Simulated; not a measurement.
# Simulated STM of Cu(111)-(2x2)-Mn surface alloy

Wanted: filled- and empty-state images of Cu(111)-(2x2)-Mn surface alloy.

Main program and level: unnamed code; plane-wave DFT, PBE-D3(BJ), built-in PAW, in the first sound run; inputs show where later runs differ.

## (1) The structure

The cell holds 16 atoms: 15 Cu and 1 Mn. Cell: a = 5.105 Å, b = 5.105 Å, c = 23.665 Å, α = 90.0°, β = 90.0°, γ = 60.0°. Vacuum lies along c.

## (2) Relaxing the slab

The structure is relaxed first, because levels and dipoles at a surface follow the positions of the outer atoms.

Input file input.yaml:

```yaml
crystal:
  lattice:
    - [5.1053109602, 0.0, 0.0]
    - [2.5526554801, 4.4213289857, 0.0]
    - [0.0, 0.0, 23.6647034153]
  atoms:
    - { symbol: Cu, position: [0.0, 0.0, 0.3591847255] }
    - { symbol: Cu, position: [0.0, 0.5, 0.3591847255] }
    - { symbol: Cu, position: [0.5, 0.0, 0.3591847255] }
    - { symbol: Cu, position: [0.5, 0.5, 0.3591847255] }
    - { symbol: Cu, position: [0.16666667, 0.16666667, 0.4472582769] }
    - { symbol: Cu, position: [0.16666667, 0.66666667, 0.4472582769] }
    - { symbol: Cu, position: [0.66666667, 0.16666667, 0.4472582769] }
    - { symbol: Cu, position: [0.66666667, 0.66666667, 0.4472582769] }
    - { symbol: Cu, position: [0.33333333, 0.33333333, 0.5353318282] }
    - { symbol: Cu, position: [0.33333333, 0.83333333, 0.5353318282] }
    - { symbol: Cu, position: [0.83333333, 0.33333333, 0.5353318282] }
    - { symbol: Cu, position: [0.83333333, 0.83333333, 0.5353318282] }
    - { symbol: Cu, position: [0.0, 0.0, 0.6234053796] }
    - { symbol: Cu, position: [0.0, 0.5, 0.6234053796] }
    - { symbol: Cu, position: [0.5, 0.0, 0.6234053796] }
    - { symbol: Mn, position: [0.5, 0.5, 0.6408152745], spin: 3.5 }
magnetization:
  spin_polarized: true
kpoints:
  mp_grid: { grid: [6, 6, 1] }
hamiltonian:
  xc: pbe
  dispersion: d3bj
scf:
  occupations: { method: fermi_dirac, width: 0.1 }
  convergence: { dr2_threshold: 1.0e-08 }
efield:
  axis: 3
  dipole_correction: true
  ramp_position: 0.97
  ramp_width: 0.06
relax:
  f_tol: 0.015
  max_steps: 90
  constraints: [{ sites: [0, 1, 2, 3, 4, 5, 6, 7] }]
output:
  write_potential: true
  write_density: true
  volumetric_format: npy
```

Launch:

```
$ dft run input.yaml --threads 4 --pin off --max-ram 12288MiB --backend cpu --events-out ev --progress --plain --runs-dir out
```

Numbers of over 12 decimals in the logs are rounded to 6 here.

Log:

```text
Engine: dft, x86_64-unknown-linux-gnu
Pseudopotentials: kind: paw
Pseudopotential: Cu, paw, valence charge 19, recommended cutoff 420 eV (normal), Cu.paw
Pseudopotential: Mn, paw, valence charge 15, recommended cutoff 420 eV (normal), Mn.paw
Functional definition: PBE
  parameter kappa = 0.804
  parameter beta = 0.066725
  exchange = pbe_x(kappa = kappa, mu = beta*pi^2/3)
  correlation = pbe_c(beta = beta)
Crystal: 16 atoms, lattice volume = 534.166 Å³
Basis set: ecut = 420 eV, 10513 PW (Γ), exchange–correlation on 72×72×320 points (8 copies of the dense FFT grid, shifted against one another)
Bands: 183, of which v1, the nominal top of the filled ones, is band 150 counted from 1 (149 counted from 0)
Symmetry: 6 space group operations
k-points: 7 of 36 (time reversal used)
Non-local potential: Cu, projectors of the file, l = 0: 3, l = 1: 2, l = 2: 3, l = 3: 1
Non-local potential: Mn, projectors of the file, l = 0: 3, l = 1: 2, l = 2: 3, l = 3: 1
PAW form: soft (Blöchl's): semilocal exchange-correlation on the pseudo side does not see the compensation charge
PAW one-centre angular grid: Cu, 590 points (default); XC on 64 Gauss nodes
PAW one-centre angular grid: Mn, 590 points (default); XC on 64 Gauss nodes
Initial density: superposition of atomic densities (neutral atoms: chi_scale 0, normalization atom)
Starting moments: Σ|m| = 3.5 μB on 1 of 16 sites
Initial wavefunctions: pseudopotential atomic-orbital guess
Functional: x = pbe(κ = 0.804, μ = 0.219515), c = pbe(β = 0.066725)
SCF iter   1: F=—  HF=-103291.753644 eV  |F-HF|=—  |Δ(HF+E_count)|=         —  Δρ=8.05e-2 (↑7.66e-2 ↓8.05e-2)  dr2=8.78e1  dr2_m=3.13e-1  M=3.935 μB ∫|m|=4.282 μB  β_m=1.00  ethr=3.10e-3  p=0.000 e·Å  D=1.58e-6 V/Å  ΔV_dip=-0.00 eV  dr2_dipole=1.46e0  V_vac-E_F(+/−)=4.44/4.44 eV  ⟨swp⟩=6.6  Hψ=10305  notcnv=0  defer=196
Mixer restart at iter 1: flushing history
efield: sawtooth ramp at fractional position 0.9700 (set: `efield.ramp_position`, or a place that a band, a saddle search or an elastic batch's reference lends), width 0.0600; the density the first Hamiltonian is built on has a dipole p = 0.000 e·Å; the dipole correction subtracts the counter field D = 1.58e-6 V/Å, which shifts the + side's vacuum level by -0.00 eV against the − side's; the planar-averaged density in the ramp window peaks in size at 1.3e-5 e/Å³
preconditioner: auto → LDOS  [metal: Δε(μ)=0.042 eV  Ē_g=7.278 eV  σ=0.100 eV  W_gap=0.10  n_scr=126 (ndim 8)  ℏωp=21.1 eV  f_vac=0.595  D(μ)=8.44/eV (n_scr^D=54)]
spin=Collinear: LDOS preconditioning applied to the charge; magnetization (m = ρ↑ − ρ↓) channel mixes plain (no charge-response kernel on spin).
SCF iter   2: F=—  HF=-103279.498921 eV  |F-HF|=—  |Δ(HF+E_count)|=    1.23e1  Δρ=1.43e-2 (↑1.43e-2 ↓1.04e-2)  dr2=4.91e0  dr2_m=6.37e-2  M=3.943 μB ∫|m|=4.429 μB  β_m=0.29  ethr=3.10e-3  p=0.020 e·Å  D=6.83e-3 V/Å  ΔV_dip=-0.16 eV  dr2_dipole=1.00e0  V_vac-E_F(+/−)=4.58/4.74 eV  ⟨swp⟩=3.0  Hψ=6527  notcnv=0  defer=238
density mixer auto → msr1: a metal under ldos (density of states about μ 0.89 of a free-electron gas's, 126 screened modes)
SCF iter   3: F=—  HF=-103278.958018 eV  |F-HF|=—  |Δ(HF+E_count)|=   5.41e-1  Δρ=1.33e-2 (↑1.33e-2 ↓1.08e-2)  dr2=4.33e0  dr2_m=4.07e-2  M=4.011 μB ∫|m|=4.527 μB  β_m=0.42  ethr=1.64e-3  p=0.015 e·Å  D=5.20e-3 V/Å  ΔV_dip=-0.12 eV  dr2_dipole=4.19e-1  V_vac-E_F(+/−)=4.42/4.54 eV  ⟨swp⟩=2.0  Hψ=4257  notcnv=0  defer=252
SCF iter   4: F=—  HF=-103279.017801 eV  |F-HF|=—  |Δ(HF+E_count)|=   5.98e-2  Δρ=4.52e-3 (↑4.52e-3 ↓3.40e-3)  dr2=4.65e-1  dr2_m=7.15e-3  M=4.151 μB ∫|m|=4.724 μB  β_m=0.40  ethr=1.44e-3  p=0.021 e·Å  D=7.10e-3 V/Å  ΔV_dip=-0.17 eV  dr2_dipole=3.91e-4  V_vac-E_F(+/−)=4.29/4.45 eV  ⟨swp⟩=2.1  Hψ=2864  notcnv=0  defer=249
SCF iter   5: F=—  HF=-103279.051109 eV  |F-HF|=—  |Δ(HF+E_count)|=   3.33e-2  Δρ=2.68e-3 (↑2.25e-3 ↓2.68e-3)  dr2=1.37e-1  dr2_m=7.77e-3  M=4.196 μB ∫|m|=4.755 μB  β_m=0.41  ethr=1.55e-4  p=0.021 e·Å  D=7.13e-3 V/Å  ΔV_dip=-0.17 eV  dr2_dipole=1.09e-3  V_vac-E_F(+/−)=4.37/4.53 eV  ⟨swp⟩=2.1  Hψ=4198  notcnv=0  defer=247
SCF iter   6: F=—  HF=-103279.111516 eV  |F-HF|=—  |Δ(HF+E_count)|=         —  Δρ=1.89e-3 (↑1.25e-3 ↓1.89e-3)  dr2=2.52e-2  dr2_m=9.12e-3  M=4.279 μB ∫|m|=4.826 μB  β_m=0.41  ethr=4.58e-5  p=0.028 e·Å  D=9.43e-3 V/Å  ΔV_dip=-0.22 eV  dr2_dipole=7.16e-3  V_vac-E_F(+/−)=4.42/4.64 eV  ⟨swp⟩=2.0  Hψ=3840  notcnv=0  defer=247
SCF iter   7: F=—  HF=-103279.115232 eV  |F-HF|=—  |Δ(HF+E_count)|=   3.72e-3  Δρ=9.74e-4 (↑6.21e-4 ↓9.74e-4)  dr2=4.67e-3  dr2_m=2.75e-3  M=4.279 μB ∫|m|=4.824 μB  β_m=0.61  ethr=8.41e-6  p=0.031 e·Å  D=1.06e-2 V/Å  ΔV_dip=-0.25 eV  dr2_dipole=1.38e-3  V_vac-E_F(+/−)=4.44/4.69 eV  ⟨swp⟩=1.9  Hψ=3513  notcnv=0  defer=251
SCF iter   8: F=—  HF=-103279.117822 eV  |F-HF|=—  |Δ(HF+E_count)|=   2.59e-3  Δρ=7.42e-4 (↑7.18e-4 ↓7.42e-4)  dr2=7.26e-3  dr2_m=1.04e-4  M=4.278 μB ∫|m|=4.825 μB  β_m=0.45  ethr=1.56e-6  p=0.037 e·Å  D=1.26e-2 V/Å  ΔV_dip=-0.30 eV  dr2_dipole=3.68e-4  V_vac-E_F(+/−)=4.45/4.75 eV  ⟨swp⟩=2.1  Hψ=3947  notcnv=0  defer=251
SCF iter   9: F=—  HF=-103279.116739 eV  |F-HF|=—  |Δ(HF+E_count)|=   1.08e-3  Δρ=7.18e-5 (↑7.18e-5 ↓5.64e-5)  dr2=8.26e-5  dr2_m=7.11e-6  M=4.278 μB ∫|m|=4.824 μB  β_m=0.53  ethr=1.56e-6  p=0.037 e·Å  D=1.26e-2 V/Å  ΔV_dip=-0.30 eV  dr2_dipole=1.18e-7  V_vac-E_F(+/−)=4.45/4.75 eV  ⟨swp⟩=2.0  Hψ=3953  notcnv=0  defer=253
SCF iter  10: F=—  HF=-103279.116781 eV  |F-HF|=—  |Δ(HF+E_count)|=   4.18e-5  Δρ=4.96e-5 (↑4.76e-5 ↓4.96e-5)  dr2=4.28e-5  dr2_m=3.18e-7  M=4.279 μB ∫|m|=4.825 μB  β_m=0.53  ethr=2.75e-8  p=0.038 e·Å  D=1.30e-2 V/Å  ΔV_dip=-0.31 eV  dr2_dipole=2.81e-6  V_vac-E_F(+/−)=4.46/4.76 eV  ⟨swp⟩=3.0  Hψ=4736  notcnv=0  defer=253
SCF iter  11: F=—  HF=-103279.116793 eV  |F-HF|=—  |Δ(HF+E_count)|=   1.19e-5  Δρ=2.74e-5 (↑2.72e-5 ↓2.74e-5)  dr2=1.33e-5  dr2_m=2.11e-7  M=4.279 μB ∫|m|=4.825 μB  β_m=0.47  ethr=1.43e-8  p=0.039 e·Å  D=1.31e-2 V/Å  ΔV_dip=-0.31 eV  dr2_dipole=7.17e-7  V_vac-E_F(+/−)=4.46/4.77 eV  ⟨swp⟩=2.0  Hψ=3710  notcnv=0  defer=253
SCF iter  12: F=—  HF=-103279.116796 eV  |F-HF|=—  |Δ(HF+E_count)|=   3.45e-6  Δρ=1.10e-5 (↑1.07e-5 ↓1.10e-5)  dr2=1.60e-6  dr2_m=2.73e-8  M=4.279 μB ∫|m|=4.826 μB  β_m=0.41  ethr=4.42e-9  p=0.039 e·Å  D=1.32e-2 V/Å  ΔV_dip=-0.31 eV  dr2_dipole=1.08e-7  V_vac-E_F(+/−)=4.46/4.77 eV  ⟨swp⟩=2.0  Hψ=3926  notcnv=0  defer=253
[...]
SCF iter   2: F=—  HF=-103279.164135 eV  |F-HF|=—  |Δ(HF+E_count)|=   1.11e-7  Δρ=3.22e-6 (↑3.22e-6 ↓3.03e-6)  dr2=1.46e-7  dr2_m=1.15e-9  M=4.331 μB ∫|m|=4.819 μB  β_m=0.33  ethr=1.63e-10  p=0.043 e·Å  D=1.46e-2 V/Å  ΔV_dip=-0.35 eV  dr2_dipole=1.89e-9  V_vac-E_F(+/−)=4.41/4.76 eV  ⟨swp⟩=2.0  Hψ=4856  notcnv=0  defer=252
density mixer auto → msr1: a metal under ldos (density of states about μ 0.80 of a free-electron gas's, 126 screened modes)
SCF iter   3: F=—  HF=-103279.164135 eV  |F-HF|=—  |Δ(HF+E_count)|=   4.16e-8  Δρ=1.97e-6 (↑1.87e-6 ↓1.97e-6)  dr2=3.61e-8  dr2_m=4.38e-9  M=4.331 μB ∫|m|=4.819 μB  β_m=0.52  ethr=4.87e-11  p=0.043 e·Å  D=1.46e-2 V/Å  ΔV_dip=-0.35 eV  dr2_dipole=4.13e-11  V_vac-E_F(+/−)=4.41/4.76 eV  ⟨swp⟩=2.0  Hψ=3491  notcnv=0  defer=252
SCF iter   4: F=—  HF=-103279.164135 eV  |F-HF|=—  |Δ(HF+E_count)|=   1.80e-8  Δρ=1.49e-6 (↑1.45e-6 ↓1.49e-6)  dr2=2.72e-8  dr2_m=7.85e-10  M=4.331 μB ∫|m|=4.819 μB  β_m=0.45  ethr=1.20e-11  p=0.043 e·Å  D=1.46e-2 V/Å  ΔV_dip=-0.35 eV  dr2_dipole=7.30e-12  V_vac-E_F(+/−)=4.41/4.76 eV  ⟨swp⟩=2.1  Hψ=4467  notcnv=0  defer=252
SCF iter   5: F=-103279.164135 eV  HF=-103279.164135 eV  |F-HF|=7.58e-9  |Δ(HF+E_count)|=   6.27e-9  Δρ=3.82e-7 (↑2.95e-7 ↓3.82e-7)  dr2=4.37e-9  dr2_m=3.96e-11  M=4.331 μB ∫|m|=4.819 μB  ethr=3.33e-12  p=0.043 e·Å  D=1.46e-2 V/Å  ΔV_dip=-0.35 eV  dr2_dipole=5.00e-10  V_vac-E_F(+/−)=4.41/4.76 eV  ⟨swp⟩=7.1  Hψ=16997  notcnv=0
WARN: dispersion: an atom stands within reach of a switch of its C6 between two reference coordination numbers of its element: through that C6 alone, e_disp changes by 0.025 eV or more while the distances to its neighbours run over a stretch of 0.05 Å that contains this geometry (sites counted from 0 in the run's list of atoms or, in a supercell that it derives, in that cell's: here a list of 16) — site 15 (Mn): coordination number 5.691 (about 5.13 to 6.25 with every neighbour 0.05 Å farther or nearer), switch near 5.763 between the references 1.641 (weight 0.99) and 9.885 (weight 0.01), e_disp changing by some 0.24 eV. [rest of the remark cut]
SCF 19 converged in 5 iterations: F = -103279.164135 eV  dr2 = 4.37e-9
relax step  19: F+E_penalty+E_count = -103279.16413542 eV  Δ(F+E_penalty+E_count) = -1.368e-5 eV  max|allowed force component| = 1.213e-2 eV/Å  Δτ_max = 0.0004 Å  (5 SCF iters, accepted)
NSCF: frozen V_eff on 7 k-points
the band table was solved once a step of the walk had ended and its energy, with any forces and stress, was formed, with the checks that follow a solve (11939 applications of the Hamiltonian). They found nothing against the state; the energy, forces and stress were not computed again (output.eigenvalues in the input reference)
WARN: The output density's exchange-correlation potential varies sharply where the density is thin. Do not read a vacuum level from v_tot or v_xc, or from such a field of the output density. On a cell that repeats whose density bears no net charge and no dipole along the vacuum's axis use v_es (v_loc + v_h of the components); under efield.dipole_correction with no amplitude use v_es + v_field, which holds any externa [...]
SCF converged after 5 iterations
Magnetization: 4.3308 μB (152.1654 up, 147.8346 down)
Absolute magnetization: 4.8319 μB (∫|ρ↑−ρ↓|, with the PAW one-centre terms)
Spin contamination: 0.4673 ħ² per cell (⟨S²⟩ above its minimum at these occupations)
Per-site moments (μB) at R_I (Å): [(-0.00170845, 1.052970), (-0.00170845, 1.052970), (-0.00170845, 1.052970), (-0.000542166, 1.052970), (0.00792763, 1.039118), (0.00224863, 1.030722), (0.00224863, 1.030722), (0.00224863, 1.030722), (0.00902247, 1.035484), (0.00902247, 1.035484), (0.00902247, 1.035484), (-0.00683413, 1.030722), (0.054550, 1.036761), (0.054550, 1.036761), (0.054550, 1.036761), (3.922808, 1.068822)]
Free energy (F): -103279.164135 eV
Harris-Foulkes:  -103279.164135 eV  (|F-HF|=7.58e-9)
Internal energy: -103278.972082 eV  (E = F + TS)
E sigma→0 (E₀):  -103279.068109 eV
Entropy (-TS):   -0.192053 eV (-12.003 meV/atom)
Fermi energy:    3.103016 eV
Dipole field:    D = 0.014645 V/Å  (p = 0.043231 e·Å, saw-weighted, corrected)
Work function:   Φ+ = 4.4128 eV   Φ− = 4.7594 eV
Levels:          The Fermi level and band energies are counted from a zero that moves with the ramp; work functions are not
--- Per-component energies (eV) ---
  E_band       = -9691.618769
  E_kinetic    = 4795.412852
  E_local      = -681289.223346  (includes V_loc(G=0)·N_el)
  E_nonlocal   = 6103.408852
  E_hartree    = 334830.221621
  E_xc         = -1448.550163
  E_vxc        = -1867.289542  (∫ρ·V_xc dr)
  E_paw        = -26254.457635  (= ΣΔE_a)
  E_vpaw       = -7095.540653  (= ΣTr[D̂ρ^β])
  E_aug_tail   = 0.004017  (compensation charges beyond the density's cutoff)
  E_efield     = 0.000317  (sawtooth field / dipole correction)
  E_vefield    = 1.157925  (∫n·V_field dr)
  E_ewald      = 259991.176029
  E_disp       = -6.964626  (pairwise vdW)
  E_smearing   = -0.192053  (= −TS)
  E_closure    = -0.000000  (closes the sum)
  Σ components = -103279.164135   (vs F -103279.164135, Δ=0.00e0)
--- Forces (eV/Å), atoms counted from 1 ---
  atom   1  Cu     0.00044168     0.00025500     0.15727226
  atom   2  Cu     0.00000000    -0.00051001     0.15727226
  atom   3  Cu    -0.00044168     0.00025500     0.15727226
  atom   4  Cu     0.00000000    -0.00000000     0.15043168
  atom   5  Cu    -0.00000000    -0.00000000    -0.12149511
  atom   6  Cu     0.01531301    -0.00884097    -0.16709798
  atom   7  Cu    -0.00000000     0.01768194    -0.16709798
  atom   8  Cu    -0.01531301    -0.00884097    -0.16709798
  atom   9  Cu    -0.00213388    -0.00123200    -0.00410892
  atom  10  Cu    -0.00000000     0.00246399    -0.00410892
  atom  11  Cu     0.00213388    -0.00123200    -0.00410892
  atom  12  Cu     0.00000000     0.00000000     0.00004994
  atom  13  Cu    -0.00000413    -0.00000239     0.00022588
  atom  14  Cu     0.00000000     0.00000477     0.00022588
  atom  15  Cu     0.00000413    -0.00000239     0.00022588
  atom  16  Mn    -0.00000000     0.00000000     0.01212948
  max |Σ_I F_I| component: 1.03e-5 eV/Å
--- Band table (eV; the first three rows and the last of 14) ---
  k-point 0 ↑: bands = [... 146 lower, 1.7399, 1.7399, 2.6609, 2.8108, 2.8108, 2.8312, 3.8309, 3.8403, ... 29 higher]
  k-point 1 ↑: bands = [... 146 lower, 1.6514, 1.8152, 2.1340, 2.4575, 2.8704, 2.8766, 3.2503, 3.5844, ... 29 higher]
  k-point 2 ↑: bands = [... 146 lower, 1.5411, 1.5775, 1.5885, 2.6289, 2.8555, 2.9102, 2.9555, 3.5304, ... 29 higher]
  k-point 6 ↓: bands = [... 146 lower, 2.2881, 2.3702, 3.4959, 3.5442, 3.8902, 4.1115, 4.1830, 4.7984, ... 29 higher]
--- Relaxed structure (19 steps of the walk, 13 accepted, 0 SCFs on fresh bases) ---
  F+E_penalty+E_count = -103279.16413542 eV   max|allowed force component| = 1.213e-2 eV/Å
  atoms:
    - { symbol: Cu, position: [0.0, 0.0, 0.3591847255] }
    - { symbol: Cu, position: [0.0, 0.500000, 0.3591847255] }
    - { symbol: Cu, position: [0.500000, 0.0, 0.3591847255] }
    - { symbol: Cu, position: [0.5, 0.500000, 0.3591847255] }
    - { symbol: Cu, position: [0.166667, 0.166667, 0.447258] }
    - { symbol: Cu, position: [0.166667, 0.666667, 0.447258] }
    - { symbol: Cu, position: [0.666667, 0.166667, 0.447258] }
    - { symbol: Cu, position: [0.666667, 0.666667, 0.447258] }
    - { symbol: Cu, position: [0.334467, 0.334467, 0.533281] }
    - { symbol: Cu, position: [0.334467, 0.831067, 0.533281] }
    - { symbol: Cu, position: [0.831067, 0.334467, 0.533281] }
    - { symbol: Cu, position: [0.833333, 0.833333, 0.532525] }
    - { symbol: Cu, position: [-0.00053738, -0.00053738, 0.619086] }
    - { symbol: Cu, position: [-0.00053738, 0.501075, 0.619086] }
    - { symbol: Cu, position: [0.501075, -0.00053738, 0.619086] }
    - { symbol: Mn, position: [0.5, 0.500000, 0.637872] }
```

Run time: 19 min. Hardware: 4 threads of Intel Xeon Platinum 8259CL at 2.50GHz (Skylake/Cascade Lake), shared host; peak memory 2.7 GiB.

Step by step:

| step | energy less that of the first step (eV) | largest force component (eV/Å) |
| --- | --- | --- |
| 1 | 0.0000 | 0.6291 |
| 2 | 0.1345 | 0.3791 |
| 3 | 0.1808 | 0.4943 |
| 4 | 0.2054 | 0.1597 |
| 5 | 0.0046 | 5.4700 |
| 6 | -0.0081 | 0.1927 |
| 7 | -0.0342 | 2.5244 |
| 8 | 0.0227 | 0.6644 |
| 9 | -0.0373 | 0.6511 |
| 10 | -0.0414 | 0.6344 |
| 11 | -0.0428 | 1.3766 |
| 12 | -0.0443 | 0.5779 |
| 13 | -0.0460 | 0.4693 |
| 14 | 0.0005 | 12.4188 |
| 15 | -0.0463 | 0.4365 |
| 16 | -0.0467 | 0.6097 |
| 17 | -0.0472 | 0.2001 |
| 18 | -0.0473 | 0.0712 |
| 19 | -0.0473 | 0.0121 |

Relaxation steps 2, 3, 4, 5, 8, 14 were tried and not accepted.

Forces are held to the 6 operations that the run works with; a distortion that breaks them can't arise in this run.

The atoms that moved most (Å):

| atom | dx | dy | dz | length |
| --- | --- | --- | --- | --- |
| Cu14 | 0.000 | 0.005 | -0.102 | 0.102 |
| Cu13 | -0.004 | -0.002 | -0.102 | 0.102 |
| Cu15 | 0.004 | -0.002 | -0.102 | 0.102 |
| Mn16 | 0.000 | 0.000 | -0.070 | 0.070 |
| Cu12 | 0.000 | 0.000 | -0.066 | 0.066 |
| Cu9 | 0.009 | 0.005 | -0.049 | 0.050 |
| Cu10 | 0.000 | -0.010 | -0.049 | 0.050 |
| Cu11 | -0.009 | 0.005 | -0.049 | 0.050 |

Numbers from this step:

| Property | Result |
| --- | --- |
| energy at zero smearing | -103279.0681 eV |
| total moment | 4.331 μB |
| work function, upper face | 4.413 eV |
| work function, lower face | 4.759 eV |
| dipole along the normal | 0.04323 e·Å |
| step between the vacuum levels | -0.3466 eV |

Site moment by atom:

| atom | site moment (μB) |
| --- | --- |
| Cu1 | 0.00 |
| Cu2 | 0.00 |
| Cu3 | 0.00 |
| Cu4 | 0.00 |
| Cu5 | 0.01 |
| Cu6 | 0.00 |
| Cu7 | 0.00 |
| Cu8 | 0.00 |
| Cu9 | 0.01 |
| Cu10 | 0.01 |
| Cu11 | 0.01 |
| Cu12 | -0.01 |
| Cu13 | 0.05 |
| Cu14 | 0.05 |
| Cu15 | 0.05 |
| Mn16 | 3.92 |

The relaxation took 19 steps and lowered the energy by 0.047 eV; the largest force on the free atoms ends at 0.012 eV/Å.

The work function of the upper face is 4.41 eV.

[end of part 1 of 3]

[Logs are printed without paths, hosts, clocks, repeated set-up lines and the standing remarks that a program may print on its own settings, such as how far it seeks lower states.]

[Hosts, paths, dates, database ids (printed as entryN), source tags and the programs' standing remarks are cut or masked in the printed files.]
